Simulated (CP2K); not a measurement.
# NEXAFS of ethanol from linear-response TDDFT

Wanted: line positions and strengths at the C K and O K edges of ethanol.

Calculated with CP2K 2026.2; linear-response TDDFT with core-valence separation, all-electron GAPW.

## Step 1: Starting point

Bond lengths: C1–C2 1.515 Å, C2–O3 1.420 Å, C1–H4 1.094 Å, C1–H5 1.095 Å, C1–H6 1.095 Å, C2–H7 1.094 Å, C2–H8 1.094 Å, O3–H9 0.972 Å. Angles: C1–C2–O3 110.0°, C1–C2–H7 111.0°, C1–C2–H8 110.5°, O3–C2–H7 108.7°, O3–C2–H8 108.2°, H7–C2–H8 108.4°, C2–C1–H4 110.9°, C2–C1–H5 110.6°, C2–C1–H6 110.7°, H4–C1–H5 108.9°, H4–C1–H6 108.8°, H5–C1–H6 106.9°, C2–O3–H9 107.5°.

## Step 2: Relaxing the start structure

The start structure is a rough guess, built from the bonding pattern.

run.inp reads:

```
&GLOBAL
  PROJECT mol
  RUN_TYPE GEO_OPT
  PRINT_LEVEL LOW
  PREFERRED_DIAG_LIBRARY SCALAPACK
&END GLOBAL
&MOTION
  &GEO_OPT
    OPTIMIZER BFGS
    MAX_ITER 60
    MAX_FORCE 6.0E-4
    MAX_DR 6.0E-3
    RMS_DR 3.0E-3
  &END GEO_OPT
&END MOTION
&FORCE_EVAL
  &DFT
    BASIS_SET_FILE_NAME BASIS_MOLOPT_UZH
    POTENTIAL_FILE_NAME POTENTIAL_UZH
    CHARGE 0
    &MGRID
      CUTOFF 320
      REL_CUTOFF 40
    &END MGRID
    &SCF
      EPS_SCF 1.0E-6
      MAX_SCF 60
    &END SCF
    &XC
      &XC_FUNCTIONAL PBE
      &END XC_FUNCTIONAL
    &END XC
  &END DFT
  &SUBSYS
    &CELL
      ABC 11 11 11
      PERIODIC XYZ
    &END CELL
    &TOPOLOGY
      &CENTER_COORDINATES
      &END CENTER_COORDINATES
    &END TOPOLOGY
    &COORD
      C    -0.854400    0.223500    0.194300
      C     0.387100   -0.358500   -0.448900
      O     1.531600    0.384300   -0.054800
      H    -1.747600   -0.327800   -0.112600
      H    -0.974900    1.275800   -0.083300
      H    -0.777100    0.189200    1.286000
      H     0.528300   -1.403200   -0.155500
      H     0.310300   -0.313800   -1.539200
      H     1.596600    0.330500    0.914000
    &END COORD
    &KIND C
      BASIS_SET TZV2P-MOLOPT-PBE-GTH-q4
      POTENTIAL GTH-PBE-q4
    &END KIND
    &KIND O
      BASIS_SET TZV2P-MOLOPT-PBE-GTH-q6
      POTENTIAL GTH-PBE-q6
    &END KIND
    &KIND H
      BASIS_SET TZV2P-MOLOPT-PBE-GTH-q1
      POTENTIAL GTH-PBE-q1
    &END KIND
  &END SUBSYS
&END FORCE_EVAL
```

The run is started by

```bash
$ OMP_NUM_THREADS=2 cp2k.psmp -i run.inp -o run.out
```

Numbers of over 12 decimals in the logs are rounded to 6 here.

What it wrote:

```text
 [... set-up and first SCF ...]
    13 DIIS/Diag.  0.24E-05    0.6     0.00000088       -30.9681900370 -1.52E-12
  *** SCF run converged in    13 steps ***
  Electronic density on regular grids:        -20.0000000019       -0.0000000019
  Core density on regular grids:               19.9999999988       -0.0000000012
  Total charge density on r-space grids:       -0.0000000031
  Total charge density g-space grids:          -0.0000000031
  Overlap energy of the core charge distribution:               1.46466e-06
[...]
Total charge density on r-space grids:        0.0000000913
  Total charge density g-space grids:           0.0000000913
  Overlap energy of the core charge distribution:               1.25468e-06
  Self energy of the core charge distribution:                -76.642919
  Core Hamiltonian energy:                                     23.246750
  Hartree energy:                                              31.583111
  Exchange-correlation energy:                                 -9.156886
  Total energy:                                               -30.969944
 ENERGY| Total FORCE_EVAL ( QS ) energy [hartree]            -30.969944
```

It took 66 s on 2 threads of Arm Neoverse V2, shared host; peak memory 0.72 GiB.

The optimisation converged. Bond lengths (Å): C1–C2 1.523, C2–O3 1.442, C–H 1.098 to 1.104, O–H 0.973.

## Step 3: C K edge, PBEh(45%), aug-cc-pVDZ

One atom of each bonding pattern is excited: C1 (bonded to C and 3 H) and C2 (bonded to C, O and 2 H).

run.inp reads:

```
&GLOBAL
  PROJECT mol
  RUN_TYPE ENERGY
  PRINT_LEVEL LOW
  PREFERRED_DIAG_LIBRARY SCALAPACK
&END GLOBAL
&FORCE_EVAL
  &DFT
    BASIS_SET_FILE_NAME EMSL_BASIS_SETS
    POTENTIAL_FILE_NAME POTENTIAL
    AUTO_BASIS RI_XAS MEDIUM
    CHARGE 0
    &MGRID
      CUTOFF 300
      REL_CUTOFF 50
      NGRIDS 5
    &END MGRID
    &QS
      METHOD GAPW
    &END QS
    &POISSON
      PERIODIC NONE
      PSOLVER WAVELET
    &END POISSON
    &SCF
      SCF_GUESS ATOMIC
      EPS_SCF 1.0E-07
      MAX_SCF 60
    &END SCF
    &XC
      &XC_FUNCTIONAL
        &HYB_GGA_XC_PBEH
          _BETA 0.45
        &END HYB_GGA_XC_PBEH
      &END XC_FUNCTIONAL
      &HF
        FRACTION 0.45
        &MEMORY
          MAX_MEMORY 3000
        &END MEMORY
      &END HF
    &END XC
    &XAS_TDP
      &DONOR_STATES
        DEFINE_EXCITED BY_INDEX
        ATOM_LIST 1 2
        STATE_TYPES 1s 1s
        N_SEARCH 3
        LOCALIZE
      &END DONOR_STATES
      TAMM_DANCOFF T
      N_EXCITED 30
      GRID C 150 200
      &KERNEL
        RI_REGION 3
        &XC_FUNCTIONAL
          &HYB_GGA_XC_PBEH
            _BETA 0.45
          &END HYB_GGA_XC_PBEH
        &END XC_FUNCTIONAL
        &EXACT_EXCHANGE
          FRACTION 0.45
        &END EXACT_EXCHANGE
      &END KERNEL
    &END XAS_TDP
    &LOCALIZE
    &END LOCALIZE
  &END DFT
  &SUBSYS
    &CELL
      ABC 12 12 12
      PERIODIC NONE
    &END CELL
    &TOPOLOGY
      &CENTER_COORDINATES
      &END CENTER_COORDINATES
    &END TOPOLOGY
    &COORD
      C    -0.876320    0.219085    0.191377
      C     0.394199   -0.349256   -0.425977
      O     1.575249    0.386730   -0.049696
      H    -1.758747   -0.350267   -0.135382
      H    -1.011237    1.269056   -0.100045
      H    -0.836272    0.168846    1.289993
      H     0.510786   -1.416927   -0.169071
      H     0.359030   -0.279190   -1.521400
      H     1.643312    0.351924    0.920201
    &END COORD
    &KIND C
      BASIS_SET aug-cc-pVDZ
      POTENTIAL ALL
    &END KIND
    &KIND O
      BASIS_SET aug-cc-pVDZ
      POTENTIAL ALL
    &END KIND
    &KIND H
      BASIS_SET aug-cc-pVDZ
      POTENTIAL ALL
    &END KIND
  &END SUBSYS
&END FORCE_EVAL
```

What it wrote:

```text
[banner, memory and clock lines left out]
 [... set-up lines ...]
 [... banner ...]
 TOTAL NUMBERS AND MAXIMUM NUMBERS
  Total number of            - Atomic kinds:                                   3
                             - Atoms:                                          9
                             - Shell sets:                                    54
                             - Shells:                                        57
                             - Primitive Cartesian functions:                 93
                             - Cartesian basis functions:                    129
                             - Spherical basis functions:                    123
  Maximum angular momentum of the orbital basis functions:                     2
 SCF PARAMETERS         Density guess:                                    ATOMIC
                        max_scf:                                              60
                        max_scf_history:                                       0
                        max_diis:                                              4
                        eps_scf:                                        1.00E-07
                        eps_scf_history:                                0.00E+00
                        eps_diis:                                       1.00E-01
                        eps_eigval:                                     1.00E-05
                        level_shift [a.u.]:                             0.000000
                        Mixing method:                           DIRECT_P_MIXING
                        No outer SCF
 Extrapolation method: initial_guess
 Number of electrons:                                                         26
 Number of occupied orbitals:                                                 13
 Number of molecular orbitals:                                                13
 Number of orbital functions:                                                123
 Number of independent orbital functions:                                    123
 SCF WAVEFUNCTION OPTIMIZATION
  Step     Update method      Time    Convergence         Total energy    Change
     1 P_Mix/Diag. 0.40E+00    4.6     0.47163882      -155.4129515708 -1.55E+02
     2 P_Mix/Diag. 0.40E+00    1.5     0.30345938      -155.0909740491  3.22E-01
     3 P_Mix/Diag. 0.40E+00    1.5     0.18884949      -154.9687345096  1.22E-01
     4 P_Mix/Diag. 0.40E+00    1.5     0.11552699      -154.9233741272  4.54E-02
     5 P_Mix/Diag. 0.40E+00    1.5     0.07024822      -154.9065787107  1.68E-02
     6 DIIS/Diag.  0.36E-02    1.5     0.04350082      -154.9003625424  6.22E-03
     7 DIIS/Diag.  0.74E-03    1.5     0.00113733      -154.8967597914  3.60E-03
     8 DIIS/Diag.  0.86E-03    1.5     0.00029563      -154.8967601110 -3.20E-07
     9 DIIS/Diag.  0.97E-04    1.5     0.00008029      -154.8967605601 -4.49E-07
    10 DIIS/Diag.  0.65E-04    1.5     0.00004857      -154.8967605592  9.02E-10
    11 DIIS/Diag.  0.42E-05    1.5     0.00000299      -154.8967605695 -1.04E-08
    12 DIIS/Diag.  0.15E-05    1.5     0.00000097      -154.8967605695 -3.30E-11
    13 DIIS/Diag.  0.54E-06    1.5     0.00000032      -154.8967605696 -4.09E-12
    14 DIIS/Diag.  0.32E-06    1.5     0.00000015      -154.8967605696 -2.84E-14
    15 DIIS/Diag.  0.10E-06    1.5     0.00000004      -154.8967605696 -1.14E-13
  *** SCF run converged in    15 steps ***
  Electronic density on regular grids:        -20.3746668488        5.6253331512
  Core density on regular grids:               26.0000000000       -0.0000000000
  Hard and soft densities (Lebedev):         -123.9007796481     -118.2754461752
  Total Rho_soft + Rho1_hard - Rho1_soft      -26.0000003217
  Total charge density (r-space):              -0.0000003217
  Total Rho_soft + Rho0_soft (g-space):        -0.0000003730
  Overlap energy of the core charge distribution:               3.4809e-06
  Self energy of the core charge distribution:               -139.598457
  Core Hamiltonian energy:                                    -18.148834
  Hartree energy:                                              48.166436
  Exchange-correlation energy:                                 -5.539993
  Hartree-Fock Exchange energy:                                -9.317198
  GAPW| Exc from hard and soft atomic rho1:                    -6.647507
  GAPW| local Eh = 1 center integrals:                        -23.811211
  Total energy:                                              -154.896761
  !===========================================================================!
  !                              XAS TDP                                      !
  !    Starting TDDFPT driven X-rays absorption spectroscopy calculations     !
  !===========================================================================!
  # Create and initialize the XAS_TDP environment
 LOCALIZE| The spread relative to a set of orbitals is computed
 LOCALIZE| Orbitals to be localized: Those with index between          1 and        3
 LOCALIZE| Spread defined by the Berry phase operator
 LOCALIZE| Optimal unitary transformation generated by Jacobi algorithm
  XAS_TDP| Reference calculation: Restricted Closed-Shell Kohn-Sham
  XAS_TDP| Tamm-Dancoff Approximation (TDA): On
  XAS_TDP| Transition Dipole Representation: VELOCITY
  XAS_TDP| EPS_PGF_XAS: 1.0E-05 (= EPS_PGF_ORB)
  XAS_TDP| EPS_FILTER: 1.0E-10
  XAS_TDP| Radial Grid(s) Info: Kind,  na,  nr
                                   C, 150, 200
  XAS_TDP| RI Region's Radius:  3.00 Ang
  XAS_TDP| XC Kernel Functional(s) used for the kernel:
 [... set-up lines ...]
  XAS_TDP| Exact Exchange Kernel: Yes
  EXACT_EXCHANGE| Scale: 0.450
  EXACT_EXCHANGE| Potential : Coulomb
  EXACT_EXCHANGE| EPS_SCREENING: 1.0E-08
  XAS_TDP| Overlap matrix occupation:  1.00
  # Localizing core orbitals for better identification
    Spread Functional     sum_in -w_i ln(|z_in|^2)    sum_in w_i(1-|z_in|^2)
                          sum_in w_i(1-|z_in|^2)/n
    Initial Spread (Berry) :                 0.2504331128        0.2501485732
                                             0.0833828577
    Localization by iterative Jacobi rotation
    Localization  for spin   1 converged in      1 iterations
    Spread Functional     sum_in -w_i ln(|z_in|^2)    sum_in w_i(1-|z_in|^2)
                          sum_in w_i(1-|z_in|^2)/n
    Total Spread (Berry) :                   0.2502688888        0.2499847625
                                             0.0833282542
  # Diagonalize localized MOs wrt the KS matrix in the subspace of each excited
    atom for better donor state identification.
  # Assign the relevant subset of the    3  lowest energy MOs to excited atoms
                    Associated    Associated        Distance to   MO spread (Ang^2)
  Spin  MO index    atom index     atom kind    MO center (Ang)   -w_i ln(|z_ij|^2)
     1         2             2             C          7.719E-05           2.754E-02
     1         3             1             C          2.187E-05           2.756E-02
  # Integrating the xc kernel on the atomic grids ...
      Excited atom, natoms in RI_REGION:
                 1                    9
                 2                    9
  # Computing the RI 3-center Coulomb integrals ...
  # Computing the RI 3-center Exchange integrals for batch    1(/   1) of 2 atoms of kind: C
  # Start of calculations for donor state of type 1s for atom   1 of kind C
    The following localized MO(s) have been associated with the donor state(s)
    based on the overlap with the components of a minimal STO basis:
                                             Spin   MO index     overlap(sum)
                                                1          3          0.99142
    The next best overlap for spin 1 is 0.00000 for MO with index    1
    Mulliken population analysis retricted to the associated MO(s) yields:
                                                  Spin  MO index     charge
                                                     1         3      0.991
    Calculations done:
    First singlet XAS excitation energy (eV):                283.507678
  # Start of calculations for donor state of type 1s for atom   2 of kind C
    The following localized MO(s) have been associated with the donor state(s)
    based on the overlap with the components of a minimal STO basis:
                                             Spin   MO index     overlap(sum)
                                                1          2          0.99231
    The next best overlap for spin 1 is 0.00000 for MO with index    1
    Mulliken population analysis retricted to the associated MO(s) yields:
                                                  Spin  MO index     charge
                                                     1         2      0.992
    Calculations done:
    First singlet XAS excitation energy (eV):                284.810018
  !===========================================================================!
  !     End of TDDFPT driven X-rays absorption spectroscopy calculations      !
  !===========================================================================!
 ENERGY| Total FORCE_EVAL ( QS ) energy [hartree]           -154.896761
```

Run time: 34 s. Hardware: 2 threads; peak memory 1.2 GiB.

123 basis functions. The leading line of an atom is its first one with 35 % of the strongest within 2.5 eV of its lowest line over the strength cut. The first lines with a strength over 0.0015, states within 0.01 eV together:

```
                       atom  energy (eV)  states  strength, one atom
   C1 (bonded to C and 3 H)       283.51       1              0.0069
                                  284.21       1              0.0180
                                  284.45       1              0.0158
                                  284.71       1              0.0032
                                  285.22       1              0.0061
                                  285.57       1              0.0053
                                  285.91       1              0.0020
C2 (bonded to C, O and 2 H)       284.81       1              0.0200
                                  285.61       1              0.0113
                                  285.70       1              0.0244
                                  286.04       1              0.0047
                                  286.72       1              0.0099
                                  287.05       1              0.0039
                                  287.17       1              0.0034
```

On this uncorrected scale the thresholds (GW2X ionisation energy less its shift, from the run below) lie at C1 285.7 and C2 287.1 eV; lines above them are discretised continuum.

Broadened with Gaussians of full width 0.5 eV, alike atoms added (oscillator strength per eV; rows of zeros left out):

```csv
E (eV),sum,C1,C2
283.00,0.001,0.001,0.000
283.25,0.006,0.006,0.000
283.50,0.013,0.013,0.000
283.75,0.010,0.010,0.000
284.00,0.025,0.025,0.000
284.25,0.054,0.052,0.001
284.50,0.059,0.046,0.013
284.75,0.055,0.019,0.036
285.00,0.036,0.011,0.026
285.25,0.029,0.015,0.015
285.50,0.063,0.015,0.049
285.75,0.075,0.010,0.065
286.00,0.035,0.006,0.029
286.25,0.018,0.009,0.009
286.50,0.042,0.030,0.012
286.75,0.083,0.061,0.022
287.00,0.078,0.058,0.020
287.25,0.038,0.023,0.015
287.50,0.026,0.015,0.011
287.75,0.037,0.012,0.025
288.00,0.068,0.007,0.061
288.25,0.071,0.006,0.065
288.50,0.068,0.023,0.046
288.75,0.063,0.036,0.026
289.00,0.029,0.020,0.008
289.25,0.015,0.008,0.007
289.50,0.013,0.005,0.008
289.75,0.012,0.003,0.009
290.00,0.021,0.001,0.020
290.25,0.035,0.001,0.034
290.50,0.035,0.002,0.033
290.75,0.018,0.003,0.015
291.00,0.013,0.008,0.004
291.25,0.011,0.009,0.002
291.50,0.007,0.003,0.004
291.75,0.005,0.002,0.003
292.00,0.015,0.012,0.003
292.25,0.035,0.030,0.005
292.50,0.047,0.040,0.007
292.75,0.042,0.037,0.006
293.00,0.030,0.026,0.003
293.25,0.019,0.015,0.003
```

## Step 4: GW2X correction, C K edge

Changed: GW2X switched on. The orbitals of the earlier run with this functional and basis are copied in, so most of the SCF is skipped.

run.inp: that of step 3 with these lines changed.

```diff
@@ -25,3 +25,3 @@
     &SCF
-      SCF_GUESS ATOMIC
+      SCF_GUESS RESTART
       EPS_SCF 1.0E-07
@@ -64,2 +64,4 @@
       &END KERNEL
+      &GW2X
+      &END GW2X
     &END XAS_TDP
```

What it wrote:

```text
 [... SCF ...]
 Total energy:                                              -154.896761
 [...]
  # Start of calculations for donor state of type 1s for atom   1 of kind C
    The following localized MO(s) have been associated with the donor state(s)
    based on the overlap with the components of a minimal STO basis:
                                             Spin   MO index     overlap(sum)
                                                1          3          0.99142
    The next best overlap for spin 1 is 0.00000 for MO with index    1
    Mulliken population analysis retricted to the associated MO(s) yields:
                                                  Spin  MO index     charge
                                                     1         3      0.991
    - GW2X correction for donor MO with spin  1 and MO index    3:
                             iteration                convergence (eV)
                                     1                       11.297390
                                     2                        1.301058
                                     3                        0.008434
      Final GW2X shift for this donor MO (eV):   6.484485
    Calculations done:
    First singlet XAS excitation energy (eV):                289.992164
    Ionization potentials for XPS (GW2X):                    292.195476
  # Start of calculations for donor state of type 1s for atom   2 of kind C
    The following localized MO(s) have been associated with the donor state(s)
    based on the overlap with the components of a minimal STO basis:
                                             Spin   MO index     overlap(sum)
                                                1          2          0.99231
    The next best overlap for spin 1 is 0.00000 for MO with index    1
    Mulliken population analysis retricted to the associated MO(s) yields:
                                                  Spin  MO index     charge
                                                     1         2      0.992
    - GW2X correction for donor MO with spin  1 and MO index    2:
                             iteration                convergence (eV)
                                     1                       11.330923
                                     2                        1.251982
                                     3                        0.007579
      Final GW2X shift for this donor MO (eV):   6.490566
    Calculations done:
    First singlet XAS excitation energy (eV):                291.300583
    Ionization potentials for XPS (GW2X):                    293.623158
  !===========================================================================!
  !     End of TDDFPT driven X-rays absorption spectroscopy calculations      !
  !===========================================================================!
 ENERGY| Total FORCE_EVAL ( QS ) energy [hartree]           -154.096947
```

Wall time 13 s (2 threads); peak memory 1.2 GiB.

The closing ENERGY line (-154.097 Ha) differs from the SCF total energy (-154.897 Ha); it is printed after the GW2X step and isn't used here.

Against PBEh(45%) in aug-cc-pVDZ, the leading lines move by +6.48 eV (C1, to 289.99) and +6.49 eV (C2, to 291.30).

```
atom  GW2X shift (eV)  core ionisation energy (eV)  leading line (eV)  term value (eV)
  C1             6.48                       292.20             289.99             2.21
  C2             6.49                       293.62             291.30             2.32
```

(Part 1 of 2 ends here.)

[Banner, clock and machine lines of the logs are left out without a mark of their own.]

[Logs are printed without paths, hosts, clocks, repeated set-up lines and the standing remarks that a program may print on its own settings, such as how far it seeks lower states.]

[Hosts, paths, dates, database ids (printed as entryN), source tags and the programs' standing remarks are cut or masked in the printed files.]
